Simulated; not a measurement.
# Rh(111) with 4 layers of random Rh-Pd, 2x2: scattering by chemical disorder

Wanted: resistance against the alloy's length, first Rh(111) with 4 layers of random Rh-Pd, 2x2.

Calculated with an electronic-structure code; plane-wave DFT, PBE, PAW files; ballistic transport by layer matching (Landauer), zero bias; PAW set soft_1.

## 1. Starting point

The cell holds 40 atoms: 36 Rh and 4 Pd. Its edges and angles: a = 5.378 Å, b = 5.378 Å, c = 22.012 Å, α = 93.5°, β = 86.5°, γ = 120.0°. It derives from Rh. Regions: lead, 24 atoms (24 Rh); scattering region, 16 atoms (4 Pd and 12 Rh). The structure is stacked along c, and the current runs across the ab planes.

## 2. With 4 alloy layers

In 4 layers a share of 0.25 of the sites is given to Pd at random. The layers about the cell's end stay perfect and serve as the lead. Disorder leaves little or no symmetry, which makes such runs dear. Energies from -0.05 to 0.05 eV in steps of 0.05 eV are too few for the program's thermal sum, so it prints no conductance; for a metal the transmission near the Fermi level serves, at a fraction of the cost.

Input file input.yaml:

```yaml
crystal:
  lattice:
    - [5.3783955991, 0.0, 0.0]
    - [-2.6891977995, 4.6578272204, 0.0]
    - [1.3445988998, -0.7763045367, 21.9572080876]
  atoms:
    - { symbol: Rh, position: [0.9916666667, 0.0083333333, 0.05] }
    - { symbol: Rh, position: [0.9916666667, 0.5083333333, 0.05] }
    - { symbol: Rh, position: [0.4916666667, 0.0083333333, 0.05] }
    - { symbol: Rh, position: [0.4916666667, 0.5083333333, 0.05] }
    - { symbol: Rh, position: [0.1416666667, 0.3583333333, 0.15] }
    - { symbol: Rh, position: [0.1416666667, 0.8583333333, 0.15] }
    - { symbol: Rh, position: [0.6416666667, 0.3583333333, 0.15] }
    - { symbol: Rh, position: [0.6416666667, 0.8583333333, 0.15] }
    - { symbol: Rh, position: [0.2916666667, 0.2083333333, 0.25] }
    - { symbol: Rh, position: [0.2916666667, 0.7083333333, 0.25] }
    - { symbol: Rh, position: [0.7916666667, 0.2083333333, 0.25] }
    - { symbol: Rh, position: [0.7916666667, 0.7083333333, 0.25] }
    - { symbol: Pd, position: [0.9416666667, 0.0583333333, 0.35] }
    - { symbol: Rh, position: [0.9416666667, 0.5583333333, 0.35] }
    - { symbol: Rh, position: [0.4416666667, 0.0583333333, 0.35] }
    - { symbol: Rh, position: [0.4416666667, 0.5583333333, 0.35] }
    - { symbol: Rh, position: [0.0916666667, 0.4083333333, 0.45] }
    - { symbol: Rh, position: [0.0916666667, 0.9083333333, 0.45] }
    - { symbol: Pd, position: [0.5916666667, 0.4083333333, 0.45] }
    - { symbol: Rh, position: [0.5916666667, 0.9083333333, 0.45] }
    - { symbol: Rh, position: [0.2416666667, 0.2583333333, 0.55] }
    - { symbol: Rh, position: [0.2416666667, 0.7583333333, 0.55] }
    - { symbol: Rh, position: [0.7416666667, 0.2583333333, 0.55] }
    - { symbol: Rh, position: [0.7416666667, 0.7583333333, 0.55] }
    - { symbol: Pd, position: [0.8916666667, 0.1083333333, 0.65] }
    - { symbol: Rh, position: [0.8916666667, 0.6083333333, 0.65] }
    - { symbol: Rh, position: [0.3916666667, 0.1083333333, 0.65] }
    - { symbol: Pd, position: [0.3916666667, 0.6083333333, 0.65] }
    - { symbol: Rh, position: [0.0416666667, 0.4583333333, 0.75] }
    - { symbol: Rh, position: [0.0416666667, 0.9583333333, 0.75] }
    - { symbol: Rh, position: [0.5416666667, 0.4583333333, 0.75] }
    - { symbol: Rh, position: [0.5416666667, 0.9583333333, 0.75] }
    - { symbol: Rh, position: [0.1916666667, 0.3083333333, 0.85] }
    - { symbol: Rh, position: [0.1916666667, 0.8083333333, 0.85] }
    - { symbol: Rh, position: [0.6916666667, 0.3083333333, 0.85] }
    - { symbol: Rh, position: [0.6916666667, 0.8083333333, 0.85] }
    - { symbol: Rh, position: [0.8416666667, 0.1583333333, 0.95] }
    - { symbol: Rh, position: [0.8416666667, 0.6583333333, 0.95] }
    - { symbol: Rh, position: [0.3416666667, 0.1583333333, 0.95] }
    - { symbol: Rh, position: [0.3416666667, 0.6583333333, 0.95] }
kpoints:
  mp_grid: { grid: [5, 5, 1] }
hamiltonian:
  xc: pbe
  pseudopotentials: { kind: paw, paw: { folder: soft_1 } }
scf:
  occupations: { method: fermi_dirac, width: 0.1 }
output:
  transmission:
    leads: [[0, 4]]
    kmesh: [10, 10]
    e_range: [-0.05, 0.05]
    de: 0.05
  write_potential: true
  write_density: true
  volumetric_format: npy
```

Launch:

```
dft run input.yaml --threads 4 --pin off --max-ram 15360MiB --backend cpu --events-out ev --progress --plain --runs-dir out
```

Numbers of over 12 decimals in the logs are rounded to 6 here.

What it wrote:

```text
Engine: dft, aarch64-unknown-linux-gnu
Pseudopotentials: kind: paw
Pseudopotential: Rh, paw, valence charge 17, recommended cutoff 420 eV (normal), soft_1/Rh.paw
Pseudopotential: Pd, paw, valence charge 18, recommended cutoff 420 eV (normal), soft_1/Pd.paw
Functional definition: PBE
  parameter kappa = 0.804
  parameter beta = 0.066725
  exchange = pbe_x(kappa = kappa, mu = beta*pi^2/3)
  correlation = pbe_c(beta = beta)
Crystal: 40 atoms, lattice volume = 550.064 Å³
Basis set: ecut = 420 eV, 10671 PW (Γ)
Bands: 411, of which v1, the nominal top of the filled ones, is band 342 counted from 1 (341 counted from 0)
Symmetry: 2 space group operations
Space group: Cm (ITA 8), of the structure as read, at distance tolerance 8.2e-5 Å
k-points: 9 of 25 (time reversal used)
Non-local potential: Rh, projectors of the file, l = 0: 3, l = 1: 2, l = 2: 2, l = 3: 1
Non-local potential: Pd, projectors of the file, l = 0: 2, l = 1: 2, l = 2: 2, l = 3: 1
PAW form: soft (Blöchl's): semilocal exchange-correlation on the pseudo side does not see the compensation charge
PAW one-centre angular grid: Rh, 590 points (default); XC on 64 Gauss nodes
PAW one-centre angular grid: Pd, 590 points (default); XC on 64 Gauss nodes
Initial density: superposition of atomic densities (chi_scale 0.1, normalization cell, long waves kept (reshape's long-wave potential 0.92 eV rms))
Initial wavefunctions: pseudopotential atomic-orbital guess
Functional: x = pbe(κ = 0.804, μ = 0.219515), c = pbe(β = 0.066725)
SCF iter   1: F=—  HF=-258435.222628 eV  |F-HF|=—  |Δ(HF+E_count)|=         —  Δρ=1.73e-1  dr2=1.91e3  ethr=3.10e-3  ⟨swp⟩=5.0  Hψ=11232  notcnv=0  defer=44
preconditioner: auto → Kerker (q_TF=auto, 2.829 Å⁻¹)  [metal: Δε(μ)=0.016 eV  Ē_g=6.789 eV  σ=0.100 eV  W_gap=0.04  n_scr=228 (ndim 8)  ℏωp=30.2 eV  f_vac=0.000  D(μ)=48.31/eV (n_scr^D=588)]
SCF iter   2: F=—  HF=-258406.283101 eV  |F-HF|=—  |Δ(HF+E_count)|=    2.89e1  Δρ=7.94e-2  dr2=5.58e2  ethr=3.10e-3  ⟨swp⟩=2.0  Hψ=7383  notcnv=0  defer=213
SCF iter   3: F=—  HF=-258397.543889 eV  |F-HF|=—  |Δ(HF+E_count)|=    8.74e0  Δρ=2.26e-2  dr2=9.28e0  ethr=3.10e-3  ⟨swp⟩=2.0  Hψ=6168  notcnv=0  defer=219
SCF iter   4: F=—  HF=-258397.033308 eV  |F-HF|=—  |Δ(HF+E_count)|=   5.11e-1  Δρ=1.04e-2  dr2=1.66e1  ethr=1.36e-3  ⟨swp⟩=2.0  Hψ=4137  notcnv=0  defer=239
SCF iter   5: F=—  HF=-258396.941432 eV  |F-HF|=—  |Δ(HF+E_count)|=   9.19e-2  Δρ=2.52e-3  dr2=1.11e0  ethr=1.36e-3  ⟨swp⟩=1.0  Hψ=3460  notcnv=0  defer=239
SCF iter   6: F=—  HF=-258396.931065 eV  |F-HF|=—  |Δ(HF+E_count)|=   1.04e-2  Δρ=8.64e-4  dr2=2.06e-2  ethr=1.62e-4  ⟨swp⟩=1.0  Hψ=3547  notcnv=0  defer=239
SCF iter   7: F=—  HF=-258396.930304 eV  |F-HF|=—  |Δ(HF+E_count)|=   7.62e-4  Δρ=1.91e-4  dr2=9.96e-4  ethr=3.02e-6  ⟨swp⟩=1.0  Hψ=3460  notcnv=0  defer=239
SCF iter   8: F=—  HF=-258396.930277 eV  |F-HF|=—  |Δ(HF+E_count)|=   2.68e-5  Δρ=6.22e-5  dr2=1.26e-4  ethr=1.46e-7  ⟨swp⟩=1.1  Hψ=3461  notcnv=0  defer=239
SCF iter   9: F=—  HF=-258396.930282 eV  |F-HF|=—  |Δ(HF+E_count)|=   5.01e-6  Δρ=1.53e-5  dr2=4.37e-6  ethr=1.84e-8  ⟨swp⟩=1.0  Hψ=3460  notcnv=0  defer=239
SCF iter  10: F=—  HF=-258396.931154 eV  |F-HF|=—  |Δ(HF+E_count)|=   8.72e-4  Δρ=5.26e-6  dr2=8.27e-7  ethr=6.40e-10  ⟨swp⟩=2.3  Hψ=5993  notcnv=0  defer=239
SCF iter  11: F=-258396.931154 eV  HF=-258396.931154 eV  |F-HF|=6.20e-8  |Δ(HF+E_count)|=   1.67e-8  Δρ=1.49e-6  dr2=6.58e-8  ethr=1.46e-11  ⟨swp⟩=7.2  Hψ=10084  notcnv=0
SCF 1 converged in 11 iterations: F = -258396.931154 eV  dr2 = 6.58e-8
  greatest PAW one-centre occupation: 1.000 electrons in one spin orbital (limit 2), on the Rh atom at site 9 (counted from 0), in its partial waves of l = 0
transmission: 121 of 1209 steps passed
transmission: 244 of 1209 steps passed
[...]
transmission: 1209 of 1209 steps passed
SCF converged after 11 iterations
Free energy (F): -258396.931154 eV
Harris-Foulkes:  -258396.931154 eV  (|F-HF|=6.20e-8)
Internal energy: -258395.083135 eV  (E = F + TS)
E sigma→0 (E₀):  -258396.007145 eV
Entropy (-TS):   -1.848018 eV (-46.200 meV/atom)
Fermi energy:    22.343264 eV
--- Per-component energies (eV) ---
  E_band       = -3495.426968
  E_kinetic    = 21153.762195
  E_local      = -60008.582533  (includes V_loc(G=0)·N_el)
  E_nonlocal   = 12215.345681
  E_hartree    = 22541.109368
  E_xc         = -7829.455907
  E_vxc        = -9831.917390  (∫ρ·V_xc dr)
  E_paw        = -144961.388454  (= ΣΔE_a)
  E_vpaw       = -12106.245638  (= ΣTr[D̂ρ^β])
  E_aug_tail   = 0.004168  (compensation charges beyond the density's cutoff)
  E_ewald      = -101505.877653
  E_smearing   = -1.848018  (= −TS)
  E_closure    = -0.000000  (closes the sum)
  Σ components = -258396.931154   (vs F -258396.931154, Δ=0.00e0)
--- Band table (eV; the first three rows and the last of 9) ---
  k-point 0: bands = [... 338 lower, 22.8442, 22.8661, 22.9109, 22.9223, 22.9227, 22.9240, 22.9252, 22.9277, ... 65 higher]
  k-point 1: bands = [... 338 lower, 22.5218, 22.5310, 22.5575, 22.5747, 22.5842, 22.5990, 22.6154, 22.6706, ... 65 higher]
  k-point 2: bands = [... 338 lower, 21.8039, 21.8711, 21.9039, 21.9219, 21.9897, 22.0359, 22.0563, 22.1780, ... 65 higher]
  k-point 8: bands = [... 338 lower, 21.7644, 21.7879, 21.8091, 21.8939, 22.0105, 22.0111, 22.1006, 22.1230, ... 65 higher]
--- Transmission ---
  basis      : 211 plane waves across, 39 finite elements along
  points     : 31, standing for a mesh of 10 x 10
  energies   : 3 from -0.050000 to 0.050000 eV about the Fermi level, 0.050000 eV apart; the leads are filled to 0.000000 eV, and channels, transmission and decay are at 0.000000 eV
  crystal 0  : Rh4, at the sites [0, 4], period 2.1957 Å, over 13.17 Å; its Hamiltonian steps by up to 10.7 meV
    offset         : up to 0.0000 Å between an atom of the period and one for which it stands
    channels       : 7.200000e0 a spin
    conductance    : none, the energies end too early or step too widely for 300 K: set another output.transmission.e_range or a lower de, or, where they end at an eighth of basis.ecutwfc, a higher one
  junction   : crystal 0 to crystal 0, 0.70 to 20.46 Å
    transmission   : 5.456651e0 a spin
    conductance    : none, the energies end too early or step too widely for 300 K: set another output.transmission.e_range or a lower de, or, where they end at an eighth of basis.ecutwfc, a higher one
```

Wall time 5 min (4 threads of Arm Neoverse V1, shared host); peak memory 4.6 GiB; 19 min of CPU time.

This step gave:

| Property | Result |
| --- | --- |
| free energy | -258396.9312 eV |
| energy at zero smearing | -258396.0071 eV |
| Fermi energy | 22.34 eV |
| cell area | 25.05 Å² |
| transmission per spin nearest the Fermi level | 5.457 |
| open channels per spin nearest the Fermi level | 7.2 |
| step of the lead's potential | 10.7 meV |

Per spin. The transmission, zone mean by energy, zero at the Fermi level:

```
energy (eV)  transmission, zone mean
    -0.0500                     5.26
     0.0000                     5.46
     0.0500                     5.40
```

Per spin. Table of open channels, zone mean, lead by energy, zero at the Fermi level:

```
energy (eV)  open channels, zone mean, lead
    -0.0500                            6.72
     0.0000                             7.2
     0.0500                            7.08
```

Transmission over k1 and k2. At 0.0000 eV from the Fermi level.

Ten even steps from '0' (4.3) to '9' (11.0):
```
0002111031
1010121133
1200101210
1111551111
1120595021
1111155111
1012101002
1331121010
0130111200
0011111110
```
Columns: k1 (b1) from -0.5 to 0.4; rows upwards: k2 (b2) from -0.5 to 0.4.

Open channels over k1 and k2. At 0.0000 eV from the Fermi level.

Values, 10 rows by 10 columns:
```
 6.0  6.0  6.0 10.0  6.0  6.0  6.0  6.0 10.0  6.0
 7.0  6.0  7.0  8.0  8.0  7.0  6.0  7.0 10.0 10.0
 7.0 10.0  8.0  6.0  7.0  6.0  8.0 10.0  7.0  6.0
 6.0  6.0  8.0  7.0  9.0  9.0  7.0  8.0  6.0  6.0
 6.0  6.0  7.0  6.0  9.0 12.0  9.0  6.0  7.0  6.0
 6.0  6.0  6.0  8.0  7.0  9.0  9.0  7.0  8.0  6.0
 7.0  6.0  7.0 10.0  8.0  6.0  7.0  6.0  8.0 10.0
 7.0 10.0 10.0  7.0  6.0  7.0  8.0  8.0  7.0  6.0
 6.0  6.0 10.0  6.0  6.0  6.0  6.0 10.0  6.0  6.0
 6.0  6.0  7.0  7.0  6.0  6.0  6.0  7.0  7.0  6.0
```
Columns: k1 (b1) from -0.5 to 0.4; rows upwards: k2 (b2) from -0.5 to 0.4.

Over the solved energies the transmission per spin lies between 5.26 and 5.46, out of 7 channels of the lead on average (up to 7.2).

## 3. With 8 alloy layers

In 8 layers a share of 0.25 of the sites is given to Pd at random. A fresh draw is used; the growth of the resistance with length is what counts.

System of this step: Rh(111) with 8 layers of random Rh-Pd, 2x2. The cell holds 56 atoms: 48 Rh and 8 Pd. Cell: a = 5.378 Å, b = 5.378 Å, c = 30.779 Å, α = 87.5°, β = 92.5°, γ = 120.0°. It derives from Rh. Regions: lead, 24 atoms (24 Rh); scattering region, 32 atoms (24 Rh and 8 Pd). The structure is stacked along c, and the current runs across the ab planes.

Input file input.yaml:

```yaml
crystal:
  lattice:
    - [5.3783955991, 0.0, 0.0]
    - [-2.6891977995, 4.6578272204, 0.0]
    - [-1.3445988998, 0.7763045367, 30.7400913226]
  atoms:
    - { symbol: Rh, position: [0.005952381, 0.994047619, 0.0357142857] }
    - { symbol: Rh, position: [0.005952381, 0.494047619, 0.0357142857] }
    - { symbol: Rh, position: [0.505952381, 0.994047619, 0.0357142857] }
    - { symbol: Rh, position: [0.505952381, 0.494047619, 0.0357142857] }
    - { symbol: Rh, position: [0.1845238095, 0.3154761905, 0.1071428571] }
    - { symbol: Rh, position: [0.1845238095, 0.8154761905, 0.1071428571] }
    - { symbol: Rh, position: [0.6845238095, 0.3154761905, 0.1071428571] }
    - { symbol: Rh, position: [0.6845238095, 0.8154761905, 0.1071428571] }
    - { symbol: Rh, position: [0.3630952381, 0.1369047619, 0.1785714286] }
    - { symbol: Rh, position: [0.3630952381, 0.6369047619, 0.1785714286] }
    - { symbol: Rh, position: [0.8630952381, 0.1369047619, 0.1785714286] }
    - { symbol: Rh, position: [0.8630952381, 0.6369047619, 0.1785714286] }
    - { symbol: Rh, position: [0.0416666667, 0.9583333333, 0.25] }
    - { symbol: Rh, position: [0.0416666667, 0.4583333333, 0.25] }
    - { symbol: Rh, position: [0.5416666667, 0.9583333333, 0.25] }
    - { symbol: Rh, position: [0.5416666667, 0.4583333333, 0.25] }
    - { symbol: Rh, position: [0.2202380952, 0.2797619048, 0.3214285714] }
    - { symbol: Rh, position: [0.2202380952, 0.7797619048, 0.3214285714] }
    - { symbol: Rh, position: [0.7202380952, 0.2797619048, 0.3214285714] }
    - { symbol: Rh, position: [0.7202380952, 0.7797619048, 0.3214285714] }
    - { symbol: Rh, position: [0.3988095238, 0.1011904762, 0.3928571429] }
    - { symbol: Pd, position: [0.3988095238, 0.6011904762, 0.3928571429] }
    - { symbol: Rh, position: [0.8988095238, 0.1011904762, 0.3928571429] }
    - { symbol: Rh, position: [0.8988095238, 0.6011904762, 0.3928571429] }
    - { symbol: Pd, position: [0.0773809524, 0.9226190476, 0.4642857143] }
    - { symbol: Rh, position: [0.0773809524, 0.4226190476, 0.4642857143] }
    - { symbol: Rh, position: [0.5773809524, 0.9226190476, 0.4642857143] }
    - { symbol: Pd, position: [0.5773809524, 0.4226190476, 0.4642857143] }
    - { symbol: Pd, position: [0.255952381, 0.244047619, 0.5357142857] }
    - { symbol: Rh, position: [0.255952381, 0.744047619, 0.5357142857] }
    - { symbol: Rh, position: [0.755952381, 0.244047619, 0.5357142857] }
    - { symbol: Rh, position: [0.755952381, 0.744047619, 0.5357142857] }
    - { symbol: Rh, position: [0.4345238095, 0.0654761905, 0.6071428571] }
    - { symbol: Rh, position: [0.4345238095, 0.5654761905, 0.6071428571] }
    - { symbol: Rh, position: [0.9345238095, 0.0654761905, 0.6071428571] }
    - { symbol: Rh, position: [0.9345238095, 0.5654761905, 0.6071428571] }
    - { symbol: Rh, position: [0.1130952381, 0.8869047619, 0.6785714286] }
    - { symbol: Pd, position: [0.1130952381, 0.3869047619, 0.6785714286] }
    - { symbol: Rh, position: [0.6130952381, 0.8869047619, 0.6785714286] }
    - { symbol: Rh, position: [0.6130952381, 0.3869047619, 0.6785714286] }
    - { symbol: Pd, position: [0.2916666667, 0.2083333333, 0.75] }
    - { symbol: Rh, position: [0.2916666667, 0.7083333333, 0.75] }
    - { symbol: Pd, position: [0.7916666667, 0.2083333333, 0.75] }
    - { symbol: Pd, position: [0.7916666667, 0.7083333333, 0.75] }
    - { symbol: Rh, position: [0.4702380952, 0.0297619048, 0.8214285714] }
    - { symbol: Rh, position: [0.4702380952, 0.5297619048, 0.8214285714] }
    - { symbol: Rh, position: [0.9702380952, 0.0297619048, 0.8214285714] }
    - { symbol: Rh, position: [0.9702380952, 0.5297619048, 0.8214285714] }
    - { symbol: Rh, position: [0.1488095238, 0.8511904762, 0.8928571429] }
    - { symbol: Rh, position: [0.1488095238, 0.3511904762, 0.8928571429] }
    - { symbol: Rh, position: [0.6488095238, 0.8511904762, 0.8928571429] }
    - { symbol: Rh, position: [0.6488095238, 0.3511904762, 0.8928571429] }
    - { symbol: Rh, position: [0.3273809524, 0.1726190476, 0.9642857143] }
    - { symbol: Rh, position: [0.3273809524, 0.6726190476, 0.9642857143] }
    - { symbol: Rh, position: [0.8273809524, 0.1726190476, 0.9642857143] }
    - { symbol: Rh, position: [0.8273809524, 0.6726190476, 0.9642857143] }
kpoints:
  mp_grid: { grid: [5, 5, 1] }
hamiltonian:
  xc: pbe
  pseudopotentials: { kind: paw, paw: { folder: soft_1 } }
scf:
  occupations: { method: fermi_dirac, width: 0.1 }
output:
  transmission:
    leads: [[0, 4]]
    kmesh: [10, 10]
    e_range: [-0.05, 0.05]
    de: 0.05
  write_potential: true
  write_density: true
  volumetric_format: npy
```

What it wrote:

```text
[...]
Crystal: 56 atoms, lattice volume = 770.090 Å³
Basis set: ecut = 420 eV, 14937 PW (Γ)
Bands: 576, of which v1, the nominal top of the filled ones, is band 480 counted from 1 (479 counted from 0)
Symmetry: 1 space group operations
[...]
k-points: 13 of 25 (time reversal used)
[...]
SCF iter   1: F=—  HF=-363177.060292 eV  |F-HF|=—  |Δ(HF+E_count)|=         —  Δρ=1.98e-1  dr2=3.67e3  ethr=3.10e-3  ⟨swp⟩=5.0  Hψ=21986  notcnv=0  defer=79
[...]
SCF iter  12: F=-363123.164147 eV  HF=-363123.164147 eV  |F-HF|=6.41e-8  |Δ(HF+E_count)|=   7.57e-9  Δρ=5.00e-7  dr2=6.46e-8  ethr=1.04e-11  ⟨swp⟩=7.6  Hψ=20438  notcnv=0
SCF 1 converged in 12 iterations: F = -363123.164147 eV  dr2 = 6.46e-8
[...]
transmission: 288 of 2860 steps passed
transmission: 574 of 2860 steps passed
[...]
transmission: 2860 of 2860 steps passed
SCF converged after 12 iterations
Free energy (F): -363123.164147 eV
[...]
Internal energy: -363120.494089 eV  (E = F + TS)
E sigma→0 (E₀):  -363121.829118 eV
Entropy (-TS):   -2.670058 eV (-47.680 meV/atom)
Fermi energy:    22.316695 eV
[...]
--- Band table (eV; the first three rows and the last of 13) ---
  k-point 0: bands = [... 476 lower, 22.8049, 22.8333, 22.8394, 22.8495, 22.8765, 22.8897, 22.8901, 22.8905, ... 92 higher]
  k-point 1: bands = [... 476 lower, 22.4970, 22.5102, 22.5204, 22.5263, 22.5432, 22.5516, 22.5670, 22.5824, ... 92 higher]
  k-point 2: bands = [... 476 lower, 21.8554, 21.8803, 21.9009, 21.9511, 21.9975, 22.0180, 22.0542, 22.1172, ... 92 higher]
  k-point 12: bands = [... 476 lower, 22.2235, 22.2653, 22.2932, 22.3066, 22.3255, 22.3373, 22.3478, 22.3781, ... 92 higher]
--- Transmission ---
  basis      : 211 plane waves across, 55 finite elements along
  points     : 52, standing for a mesh of 10 x 10
[...]
channels       : 7.200000e0 a spin
[...]
junction   : crystal 0 to crystal 0, 2.89 to 31.44 Å
    transmission   : 4.229639e0 a spin
[...]
```

It took 14 min on 4 threads; peak memory 8.7 GiB.

Numbers from this step:

| Property | Result |
| --- | --- |
| free energy | -363123.1641 eV |
| energy at zero smearing | -363121.8291 eV |
| Fermi energy | 22.32 eV |
| transmission per spin nearest the Fermi level | 4.230 |
| step of the lead's potential | 6.7 meV |

Per spin. Table of transmission, zone mean by energy, zero at the Fermi level:

```
energy (eV)  transmission, zone mean
    -0.0500                     4.13
     0.0000                     4.23
     0.0500                     4.18
```

Over the solved energies the transmission per spin lies between 4.13 and 4.23, out of 7 channels of the lead on average (up to 7.2).

[end of part 1 of 2]

[Logs are printed without paths, hosts, clocks, repeated set-up lines and the standing remarks that a program may print on its own settings, such as how far it seeks lower states.]

[Hosts, paths, dates, database ids (printed as entryN), source tags and the programs' standing remarks are cut or masked in the printed files.]
